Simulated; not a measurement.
GaAs wire along [110], 10 atoms a period, H-terminated: electronic bands.

Computed with an electronic-structure code: DFT PBE, plane waves, PAW; relaxation at a fixed period. Settings: stretch 1.06, cutoff 420 eV, 1×1×14 k-mesh, Fermi-Dirac occupations, smearing width 0.05 eV, PAW set soft 2. Values taken over the cell's volume include its vacuum. The program's warnings: stress SCF threshold loose.

Electronic bands along the path, in eV, zero at the Fermi level; v1 is the highest filled band, c1 the lowest empty one:

| point | v4 | v3 | v2 | v1 | c1 | c2 | c3 | c4 |
| --- | --- | --- | --- | --- | --- | --- | --- | --- |
| Γ | -1.51 | -1.41 | -1.36 | -0.55 | 0.55 | 0.73 | 0.83 | 1.17 |
| halfway | -1.93 | -1.74 | -1.56 | -1.07 | 2.21 | 2.32 | 2.49 | 2.56 |
| Z | -2.09 | -1.93 | -1.84 | -1.52 | 1.91 | 2.28 | 2.44 | 2.76 |

Read off the main features.

The path shows a direct gap of 1.10 eV (valence top at Γ, conduction bottom at Γ). The 150 valence electrons fill 75 bands exactly, which allows a gap.

Cost of the run (relaxation of atoms and bands, PBE, GaAsH2, 20 atoms, k-mesh 1×1×14, cutoff 420 eV): 4.3 min of wall time on 4 threads of Arm Neoverse V1, shared host.

[Hosts, paths, dates, database ids (printed as entryN), source tags and the programs' standing remarks are cut or masked in the printed files.]
